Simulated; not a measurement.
# Quasiparticle gap of Ti2CO2/Ti2CO2 (MXene multilayer), part 2 of 3

Wanted: the gap of Ti2CO2/Ti2CO2 (MXene multilayer) with a many-body correction, and the time that it takes.

PBE, then G0W0 on it, plane waves, PAW. Known limits of the many-body steps: finite bands, screening cutoff and k mesh; no spin-orbit coupling in G0W0; screening cutoff under 40 eV in some runs.

So far. Step 2 (Relaxing the structure): The program's warnings for this run: band table not solved further.

## 3. Bands along the symmetry lines

Levels along a band path and on the mesh show where this functional puts the band edges.

This step: DFT, PBE, plane waves, PAW; PAW set soft_1.

The cell differs from the one that the last finished run ended in (c 50.600 → 45.700 Å).

input.yaml reads:

```yaml
crystal:
  lattice:
    - [3.0123399061, 0.0, 0.0]
    - [-1.506169953, 2.6087628835, 0.0]
    - [0.0, 0.0, 45.7]
  atoms:
    - { symbol: C, position: [0.0, 0.0, 0.4251044445] }
    - { symbol: Ti, position: [0.3333333333, 0.6666666667, 0.4535659011] }
    - { symbol: Ti, position: [0.6666666667, 0.3333333333, 0.3966586647] }
    - { symbol: O, position: [0.6666666667, 0.3333333333, 0.4733208238] }
    - { symbol: O, position: [0.3333333333, 0.6666666667, 0.3766776185] }
    - { symbol: C, position: [0.0, 0.0, 0.5748955555] }
    - { symbol: Ti, position: [0.3333333333, 0.6666666667, 0.6033413353] }
    - { symbol: Ti, position: [0.6666666667, 0.3333333333, 0.5464340989] }
    - { symbol: O, position: [0.6666666667, 0.3333333333, 0.6233223815] }
    - { symbol: O, position: [0.3333333333, 0.6666666667, 0.5266791762] }
  periodic: [true, true, false]
kpoints:
  mp_grid: { grid: [9, 9, 1] }
  band_path:
    path:
      - [0, 0, 0]
      - [0.5, 0, 0]
      - [0.3333333333333, 0.3333333333333, 0]
      - [0, 0, 0]
    npoints: 10
hamiltonian:
  xc: pbe
  pseudopotentials: { kind: paw, paw: { folder: soft_1 } }
scf:
  occupations: { method: fermi_dirac, width: 0.02 }
  n_extra_bands: 7
output:
  eigenvalues: true
  forces: true
  stress: true
  write_density: true
  write_potential: true
  elf: true
  volumetric_format: npy
```

Started as:

```bash
$ dft run input.yaml --threads 3 --pin off --max-ram 92160MiB --backend cuda --events-out ev --progress --plain --runs-dir out --devices 1 --max-vram 13GiB
```

Numbers of over 12 decimals in the logs are rounded to 6 here.

Output:

```text
[...]
GPUs: using 1 of 1 available (devices: 1).
[...]
GPU FFT provider: cuFFT
GPU libraries: cuBLAS 13.8.2, cuFFT 12.4.0, cuSOLVER 12.3.4
Crystal: 10 atoms, lattice volume = 359.133 Å³
Basis set: ecut = 420 eV, 6801 PW (Γ), exchange–correlation on 48×48×640 points (8 copies of the dense FFT grid, shifted against one another)
Bands: 47, of which v1, the nominal top of the filled ones, is band 40 counted from 1 (39 counted from 0)
Symmetry: 12 space group operations
[...]
k-points: 12 of 81
[...]
GPU buffer pool allocated for 184320 grid points (all kernels)
[...]
SCF iter   1: F=—  HF=-12795.104337 eV  |F-HF|=—  |Δ(HF+E_count)|=         —  Δρ=1.20e-1  dr2=6.16e1  ethr=3.10e-3  ⟨swp⟩=9.3  Hψ=3123  notcnv=0
[...]
SCF iter  13: F=-12780.786278 eV  HF=-12780.786278 eV  |F-HF|=2.05e-8  |Δ(HF+E_count)|=   1.36e-7  Δρ=1.19e-6  dr2=2.41e-9  ethr=1.25e-10  ⟨swp⟩=28.8  Hψ=6479  notcnv=0
SCF 1 converged in 13 iterations: F = -12780.786278 eV  dr2 = 2.41e-9
[...]
NSCF: frozen V_eff on 31 k-points
WARN: The output density's exchange-correlation potential varies sharply where the density is thin. Do not read a vacuum level from v_tot or v_xc, or from such a field of the output density. On a cell that repeats whose density bears no net charge and no dipole along the vacuum's axis use v_es (v_loc + v_h of the components); under efield.dipole_correction with no amplitude use v_es + v_field, which holds any externa [...]
SCF converged after 13 iterations
Free energy (F): -12780.786278 eV
[...]
Internal energy: -12780.786137 eV  (E = F + TS)
E sigma→0 (E₀):  -12780.786208 eV
Entropy (-TS):   -0.000142 eV (-0.014 meV/atom)
Fermi energy:    -5.733469 eV
[...]
--- Forces (eV/Å), atoms counted from 1 ---
  atom   1  C     -0.00000000     0.00000000    -0.01440774
  atom   2  Ti     0.00000000    -0.00000000    -0.03057622
  atom   3  Ti    -0.00000000     0.00000000    -0.12026961
  atom   4  O      0.00000000    -0.00000000     0.00537598
  atom   5  O     -0.00000000     0.00000000    -0.05253637
  atom   6  C      0.00000000    -0.00000000     0.01440774
  atom   7  Ti     0.00000000    -0.00000000     0.12026961
  atom   8  Ti    -0.00000000     0.00000000     0.03057622
  atom   9  O     -0.00000000    -0.00000000     0.05253637
  atom  10  O     -0.00000000     0.00000000    -0.00537598
  max |Σ_I F_I| component: 3.70e-17 eV/Å
--- 2D stress c σ (N/m, compression-positive) ---
        5.732237      -0.000000       0.000000
       -0.000000       5.732237       0.000000
        0.000000       0.000000       0.000000
  P = ½ c Tr σ = 5.7322 N/m
--- Band table (eV; the first three rows and the last of 12) ---
  k-point 0: bands = [... 36 lower, -5.8484, -5.8484, -5.8295, -5.8295, -5.1883, -5.1883, -5.1781, -5.1781, ... 3 higher]
  k-point 1: bands = [... 36 lower, -6.8852, -6.6482, -6.5300, -6.5062, -5.0550, -4.9991, -4.5961, -4.5661, ... 3 higher]
  k-point 2: bands = [... 36 lower, -7.1758, -7.1572, -7.1015, -7.0502, -5.2661, -5.1522, -4.4165, -4.3979, ... 3 higher]
  k-point 11: bands = [... 36 lower, -8.7591, -8.7591, -8.6279, -8.6279, -4.6629, -4.6580, -4.2255, -4.2255, ... 3 higher]
```

Run time: 7.4 s. Hardware: 1 × NVIDIA H100 80GB HBM3 (shared by 6 runs) with 3 threads of AMD EPYC 7R13 (Zen 3), shared host; peak memory 1.1 GiB.

Numbers from this step:

| Quantity | Value |
| --- | --- |
| filled bands | 40 |
| gap | 0.1884 eV |
| valence top at | Γ |
| conduction bottom at | M |
| least direct gap | 0.6412 eV |
| cell height | 45.70 Å |
| thickness between outer atoms | 11.27 Å |
| ionisation potential (top face) | 5.829 eV |
| electron affinity (top face) | 5.641 eV |

Over mesh and path the gap is 0.188 eV, from k = Γ to k = (0.500, 0.000, 0.000). The least direct gap found is 0.641 eV, at k = Γ. The program's warnings for this run: xc potential rough in thin density.

The electronic bands at the labelled points (eV, zero at the top of the highest nominally filled band):

| point | band 37 | band 38 | band 39 | band 40 | band 41 | band 42 | band 43 | band 44 |
| --- | --- | --- | --- | --- | --- | --- | --- | --- |
| Γ | -0.02 | -0.02 | 0.00 | 0.00 | 0.64 | 0.64 | 0.65 | 0.65 |
| halfway | -1.45 | -1.45 | -1.43 | -1.37 | 0.52 | 0.65 | 1.47 | 1.48 |
| M | -1.96 | -1.84 | -1.55 | -1.53 | 0.19 | 0.42 | 1.52 | 1.69 |
| halfway | -2.51 | -2.49 | -2.25 | -2.12 | 0.81 | 0.94 | 1.57 | 1.67 |
| K | -2.93 | -2.93 | -2.80 | -2.80 | 1.17 | 1.17 | 1.60 | 1.60 |
| halfway | -2.18 | -2.13 | -1.64 | -1.53 | 0.76 | 0.81 | 1.64 | 1.65 |
| Γ | -0.02 | -0.02 | 0.00 | 0.00 | 0.64 | 0.64 | 0.65 | 0.65 |

Electrostatic potential energy in the ca plane at fractional y = 0.333, with atoms of Ti and O within 0.2 Å of it. With pseudopotentials it is smooth inside the atoms' cores, unlike the true potential.

Ten even steps from '0' (-49 eV) to '9' (0 eV), each cell a mean:
```
42358888877689999874236888887768999999999999
10026898872038999840002789886213899999999999
00015899860017999730001689985001799999999999
10026898873138999841003789887214999999999999
53468888777789999875346888877778999999999999
87788887557899999988788888756789999999999999
88888876556899999988888887645789999999999999
87788887667899999987778888766789999999999999
```
Columns run along c (16.0 Å, from fractional 0.39 to 0.74 of the cell; values clipped at the 3rd and 97th percentile), rows up along a (3.0 Å). Atoms in or near the plane, at fractional coordinates: Ti at (0.40, 0.67), O at (0.47, 0.67), Ti at (0.55, 0.67), O at (0.62, 0.67).

Valence density in the ca plane at fractional y = 0.333, with atoms of Ti and O within 0.2 Å of it. It is the smooth field of the valence electrons, not physical close to the nuclei.

Values in units of 1e0 e/Å³, 5 rows by 16 columns, each cell a mean:
```
2.7 0.7 0.2 0.8 1.4 0.1 0.3 2.9 0.5 0.2 1.1 1.2 0.0 0.0 0.0 0.0
8.1 1.8 0.1 2.0 4.4 0.1 0.7 8.6 1.0 0.2 2.9 3.5 0.1 0.0 0.0 0.0
2.9 0.8 0.2 0.9 1.5 0.1 0.3 3.1 0.5 0.2 1.1 1.2 0.0 0.0 0.0 0.0
0.4 0.4 0.5 0.5 0.2 0.1 0.4 0.3 0.4 0.5 0.4 0.1 0.0 0.0 0.0 0.0
0.3 0.4 0.5 0.4 0.2 0.1 0.4 0.3 0.4 0.5 0.4 0.1 0.0 0.0 0.0 0.0
```
Columns run along c (16.0 Å, from fractional 0.39 to 0.74 of the cell), rows up along a (3.0 Å). Atoms in or near the plane, at fractional coordinates: Ti at (0.40, 0.67), O at (0.47, 0.67), Ti at (0.55, 0.67), O at (0.62, 0.67).

## 4. G0W0 on the 9×9×1 mesh

G0W0 replaces the xc potential by a self-energy built once from the orbitals of the start. Levels are corrected in the window of bands that the input names, at points of the mesh.

This step: G0W0 on PBE, plane waves, PAW; PAW set soft_1.

input.yaml, the sections that differ from step 3:

```yaml
kpoints:
  mp_grid: { grid: [9, 9, 1] }
scf:
  occupations: { method: fixed }
  convergence: { dr2_threshold: 1.0e-10 }
gw:
  n_empty_bands: 477
  ecut_chi: 70.0
  qp_bands: [v3, c3]
  qp_kpoints: band_edges
  screening: { model: contour_deformation }
# crystal, hamiltonian: as in step 3
# output: removed
```

Output:

```text
GPUs: using 1 of 1 available (devices: 1).
[...]
GPU FFT provider: cuFFT
GPU libraries: cuBLAS 13.8.2, cuFFT 12.4.0, cuSOLVER 12.3.4
Crystal: 10 atoms, lattice volume = 359.133 Å³
Basis set: ecut = 420 eV, 6801 PW (Γ)
Bands: 50, of which v1, the nominal top of the filled ones, is band 40 counted from 1 (39 counted from 0)
Symmetry: 12 space group operations
[...]
k-points: 12 of 81
[...]
GPU buffer pool allocated for 184320 grid points (all kernels)
[...]
SCF iter   1: F=—  HF=-12795.099329 eV  |F-HF|=—  |Δ(HF+E_count)|=         —  Δρ=1.20e-1  dr2=6.15e1  ethr=3.10e-3  ⟨swp⟩=6.0  Hψ=2998  notcnv=0  defer=94
[...]
SCF iter  19: F=-12780.786489 eV  HF=-12780.786489 eV  |F-HF|=5.82e-11  |Δ(HF+E_count)|=  3.35e-10  Δρ=5.23e-8  dr2=8.17e-12  ethr=1.00e-12  ⟨swp⟩=3.0  Hψ=1204  notcnv=0
SCF 1 converged in 19 iterations: F = -12780.786489 eV  dr2 = 8.17e-12
[...]
the band table was solved once the SCF had ended and its energy, with any forces and stress, was formed, with the checks that follow a solve (3039 applications of the Hamiltonian). They found nothing against the state; the energy, forces and stress were not computed again (output.eigenvalues in the input reference)
[...]
G₀W₀ screening: q 1/12
[... further progress lines ...]
[...]
SCF converged after 19 iterations
Free energy (F): -12780.786489 eV
[...]
Internal energy: -12780.786489 eV  (E = F + TS)
E sigma→0 (E₀):  -12780.786489 eV
Fermi energy:    -5.829173 eV
[...]
--- Band table (eV; the first three rows and the last of 12) ---
  k-point 0: bands = [... 36 lower, -5.8480, -5.8480, -5.8292, -5.8292, -5.1881, -5.1881, -5.1779, -5.1779, ... 6 higher]
  k-point 1: bands = [... 36 lower, -6.8849, -6.6480, -6.5297, -6.5059, -5.0548, -4.9989, -4.5960, -4.5659, ... 6 higher]
  k-point 2: bands = [... 36 lower, -7.1755, -7.1569, -7.1012, -7.0499, -5.2659, -5.1520, -4.4164, -4.3978, ... 6 higher]
  k-point 11: bands = [... 36 lower, -8.7589, -8.7589, -8.6277, -8.6277, -4.6628, -4.6578, -4.2253, -4.2253, ... 6 higher]
--- G₀W₀: contour deformation, 8 samples at zero and on the imaginary axis and 3 off it, 81 q-points, 477 empty bands' worth ---
  eigenvalues of the whole cell's RPA ε∞ on this k-mesh (on a slab, of 1 + 4πα/V) = 1.2353, 10.5071, 10.5071; static W/v taken at q = 0 is 0.251845
  bands read: the sum over 517 bands ends inside a degenerate multiplet in 1 slot, whose members it reads at an even weight; the widest, k=0: bands 517 to 518 (counted from 1) at 1/2 each
  gw.qp_kpoints: band_edges: 10 of 12 stored k-points solved, in 1 pass; an edge of the gap read off the rows below is read off those points alone
    valence top: of the k-points left out ik 9 came nearest to being solved in a further pass, in band 40 (counted from 1, as in the quasiparticle table): it holds the edge there only if its correction is more favourable than any solved in that band by at least 2.094 eV; those differ by 0.306 eV
    conduction bottom: of the k-points left out ik 9 came nearest to being solved in a further pass, in band 41 (counted from 1, as in the quasiparticle table): it holds the edge there only if its correction is more favourable than any solved in that band by at least 0.669 eV; those differ by 0.138 eV
  `?` marks the rows in doubt; gw_qp.tsv's column doubts and the gw_qp event give each row's grounds
    ik  band        ε_KS         Σx   Σc(E_QP)       V_xc       Z   E_QP_lin       E_QP  E_QP is
     0    38     -5.8480   -19.2871     1.2354   -18.4027  0.6760    -5.5054    -5.4971  root
     0    39     -5.8292   -19.3164     1.2390   -18.4306  0.6765    -5.4843    -5.4760  root
     0    40     -5.8292   -19.3164     1.2390   -18.4306  0.6765    -5.4843    -5.4760  root
     0    41     -5.1881   -13.9924    -5.9348   -21.1599  0.6499    -4.0441    -3.9554  root
     0    42     -5.1881   -13.9924    -5.9348   -21.1599  0.6499    -4.0441    -3.9554  root
     0    43     -5.1779   -14.0136    -5.9413   -21.1891  0.6494    -4.0322    -3.9438  root
     1    38     -6.6480   -20.8157     2.6422   -18.3539  0.6692    -6.4703    -6.4677  root
     1    39     -6.5297   -18.6574     0.5688   -18.5224  0.6677    -6.1081    -6.0959  root
     1    40     -6.5059   -18.6924     0.5604   -18.5697  0.6684    -6.0803    -6.0680  root
     1    41     -5.0548   -13.8587    -5.7974   -20.8355  0.6483    -3.9728    -3.8755  root
     1    42     -4.9989   -14.0283    -5.7462   -20.9534  0.6456    -3.9186    -3.8200  root
     1    43     -4.5960   -14.1123    -6.0324   -21.3402  0.6347    -3.4998    -3.4005  root
     2    38     -7.1569   -18.8144     1.1203   -18.0527  0.6620    -6.8078    -6.7983  root
     2    39     -7.1012   -20.8799     2.4597   -18.6548  0.6600    -6.8714    -6.8666  root
     2    40     -7.0499   -21.0355     2.5325   -18.7337  0.6620    -6.8238    -6.8193  root
     2    41     -5.2659   -14.0375    -5.2292   -20.3973  0.6541    -4.2497    -4.1352  root ?
     2    42     -5.1520   -14.3582    -5.1908   -20.6869  0.6483    -4.1302    -4.0142  root ?
     2    43     -4.4164   -13.7594    -6.9873   -22.0219  0.6293    -3.2073    -3.1412  root
     3    38     -7.5992   -20.7047     2.5808   -18.3388  0.6563    -7.3881    -7.3842  root
     3    39     -7.4235   -19.0135     1.6125   -17.6786  0.6613    -7.1521    -7.1458  root
     3    40     -7.4092   -19.0606     1.6221   -17.7163  0.6625    -7.1373    -7.1314  root
     3    41     -5.4652   -14.0036    -4.8593   -19.9580  0.6594    -4.5076    -4.3701  root ?
     3    42     -5.2815   -14.4403    -4.8672   -20.4113  0.6494    -4.3104    -4.1776  root ?
     3    43     -4.1213   -13.6833    -7.2051   -22.1511  0.6226    -2.9217    -2.8587  root
     4    38     -7.6784   -20.7638     2.8731   -18.0355  0.6590    -7.5354    -7.5335  root
     4    39     -7.3958   -19.3442     1.9867   -17.5719  0.6642    -7.1850    -7.1814  root
     4    40     -7.3785   -19.4189     2.0113   -17.6209  0.6647    -7.1689    -7.1652  root
     4    41     -5.6218   -13.9698    -4.5918   -19.7064  0.6628    -4.6962    -4.4770  root ?
     4    42     -5.3963   -14.4499    -4.6858   -20.2234  0.6506    -4.4543    -4.3085  root ?
     4    43     -4.2781   -13.4192    -7.0235   -21.6739  0.6250    -3.1221    -3.0468  root
     5    38     -7.3031   -18.6554     0.9991   -18.0323  0.6592    -6.9377    -6.9271  root
     5    39     -6.8793   -21.1586     2.7227   -18.6289  0.6644    -6.6892    -6.6863  root
     5    40     -6.8499   -21.3278     2.7002   -18.8480  0.6636    -6.6336    -6.6296  root
     5    41     -5.1120   -13.6643    -6.0432   -20.9095  0.6477    -3.9987    -3.9100  root
     5    42     -5.0790   -13.7402    -6.0567   -21.0031  0.6458    -3.9611    -3.8728  root
     5    43     -4.4404   -13.8083    -6.3157   -21.3255  0.6317    -3.3345    -3.2389  root
     6    38     -7.8139   -19.0604     1.6551   -17.7031  0.6517    -7.5234    -7.5160  root
     6    39     -7.5032   -21.0608     2.7277   -18.5426  0.6521    -7.2980    -7.2937  root
     6    40     -7.3961   -21.2174     2.7165   -18.7181  0.6577    -7.1829    -7.1788  root
     6    41     -5.1390   -13.7667    -5.6620   -20.5880  0.6496    -4.0818    -3.9797  root ?
     6    42     -5.0554   -13.9734    -5.7073   -20.8519  0.6447    -3.9846    -3.8841  root ?
     6    43     -4.2285   -13.9026    -6.8134   -21.9720  0.6277    -3.0473    -2.9725  root
     7    38     -7.9392   -19.7268     2.2660   -17.6744  0.6507    -7.7298    -7.7257  root
     7    39     -7.8764   -20.5318     2.7101   -17.9958  0.6497    -7.7054    -7.7023  root
     7    40     -7.7615   -21.0393     2.8901   -18.3164  0.6567    -7.5969    -7.5943  root
     7    41     -5.2183   -13.6974    -5.3209   -20.1278  0.6534    -4.2228    -4.1089  root ?
     7    42     -5.0636   -14.0424    -5.3862   -20.5569  0.6438    -4.0515    -3.9354  root ?
     7    43     -4.1971   -13.5656    -7.0557   -21.8622  0.6288    -3.0164    -2.9562  root
     8    38     -7.9106   -19.8942     2.4356   -17.6392  0.6521    -7.7328    -7.7299  root
     8    39     -7.8844   -20.7151     2.9423   -17.8973  0.6508    -7.7616    -7.7599  root
     8    40     -7.7715   -21.2483     3.0902   -18.2901  0.6584    -7.6409    -7.6394  root
     8    41     -5.2619   -13.7250    -5.2024   -20.0288  0.6551    -4.2806    -4.1605  root ?
     8    42     -5.0853   -14.0960    -5.2821   -20.4982  0.6441    -4.0859    -3.9653  root ?
     8    43     -4.2917   -13.4323    -7.0866   -21.7616  0.6374    -3.0938    -3.0489  root
    10    38     -8.5611   -21.6382     3.3165   -18.5156  0.6334    -8.3712    -8.3673  root
    10    39     -8.3612   -21.1955     3.2135   -18.1166  0.6395    -8.2288    -8.2266  root
    10    40     -8.2179   -21.7747     3.3154   -18.6063  0.6485    -8.0728    -8.0710  root
    10    41     -4.8374   -13.4924    -6.2507   -20.9367  0.6417    -3.7292    -3.6438  root
    10    42     -4.7740   -13.6649    -6.3003   -21.1684  0.6375    -3.6540    -3.5707  root
    10    43     -4.2307   -13.3825    -7.2055   -21.8426  0.6283    -3.0415    -2.9761  root
```

Elapsed: 72 s, on 1 × NVIDIA H100 80GB HBM3 (shared by 6 runs) with 3 threads; peak memory 2.6 GiB.

Numbers from this step:

```
bands summed                                    : 517
plane waves in the screening matrix             : 459
q-points in the mesh                            : 81
G0W0 gap over the corrected points              : 0.9990 eV
k of the valence top                            : 0, 0, 0
k of the conduction bottom                      : 0, 0.4444, 0
starting gap on the mesh                        : 0.2074 eV
Z at the valence top                            : 0.6765
Z at the conduction bottom                      : 0.6628
least direct G0W0 gap over the corrected points : 1.521 eV
```

Over 10 of 12 irreducible mesh points the G0W0 gap is 0.999 eV, from k = Γ to k = (0.000, 0.444, 0.000). The PBE gap of this run on the mesh is 0.207 eV. The two states that bound the G0W0 gap lie that far apart at the start, so the correction of the gap is 0.999 − 0.207 = +0.792 eV. The start of this run differs from the step before in occupations. The program's warnings for this run: metallic iterate. The program marks 12 of the 60 corrected levels as in doubt (energies apart, Σc rises), among them the conduction bottom.

Labels follow the order of the start: v1 is the top filled band, c1 the lowest empty one; levels that stay degenerate share a row, the window can cut a multiplet, doubted levels are not marked in this list, bands outside the window were not corrected, and the list may be a part of the corrected levels. Levels before and after the correction, in eV, zero at the valence-band top of each column:

|  | conduction bottom | valence top |
| --- | --- | --- |
| Kohn-Sham | 0.21 | 0.00 |
| G0W0 | 1.00 | 0.00 |

|  | level | occupation | energy (eV) |
| --- | --- | --- | --- |
| Kohn-Sham | Γ v3 | 2 | -0.019 |
| Kohn-Sham | Γ v2-v1 | 2 | 0.000 |
| Kohn-Sham | Γ c1-c2 | 0 | 0.641 |
| Kohn-Sham | Γ c3 | 0 | 0.651 |
| Kohn-Sham | (0 0.444 0) v3 | 2 | -1.849 |
| Kohn-Sham | (0 0.444 0) v2 | 2 | -1.567 |
| Kohn-Sham | (0 0.444 0) v1 | 2 | -1.549 |
| Kohn-Sham | (0 0.444 0) c1 | 0 | 0.207 |
| Kohn-Sham | (0 0.444 0) c2 | 0 | 0.433 |
| Kohn-Sham | (0 0.444 0) c3 | 0 | 1.551 |
| G0W0 | Γ v3 | 2 | -0.021 |
| G0W0 | Γ v2-v1 | 2 | 0.000 |
| G0W0 | Γ c1-c2 | 0 | 1.521 |
| G0W0 | Γ c3 | 0 | 1.532 |
| G0W0 | (0 0.444 0) v3 | 2 | -2.058 |
| G0W0 | (0 0.444 0) v2 | 2 | -1.705 |
| G0W0 | (0 0.444 0) v1 | 2 | -1.689 |
| G0W0 | (0 0.444 0) c1 | 0 | 0.999 |
| G0W0 | (0 0.444 0) c2 | 0 | 1.167 |
| G0W0 | (0 0.444 0) c3 | 0 | 2.429 |

The parts of the quasiparticle energy for the two states that bound the G0W0 gap, in eV on the run's own scale (QP = start + Σx + Σc − Vxc, with Σc at the quasiparticle energy):

| edge | k | band | start | Σx | Σc | Vxc | Z | QP |
| --- | --- | --- | --- | --- | --- | --- | --- | --- |
| valence top | Γ | 39 | −5.829 | −19.316 | 1.239 | −18.431 | 0.676 | −5.476 |
| conduction bottom | (0.000, 0.444, 0.000) | 41 | −5.622 | −13.970 | −4.592 | −19.706 | 0.663 | −4.477 |

(Continued in part 3 of 3.)

[Paths, hosts, dates, memory and timing lines, banners, echoed tables and standing remarks are left out of the program output.]

[Logs are printed without paths, hosts, clocks, repeated set-up lines and the standing remarks that a program may print on its own settings, such as how far it seeks lower states.]

[Runs of the session that timed out or met a known fault of the program may be left out.]

[Cells called generated may have been cut or substituted from an entry of the Crystallography Open Database or the Materials Project.]

[Hosts, paths, dates, database ids (printed as entryN), source tags and the programs' standing remarks are cut or masked in the printed files.]
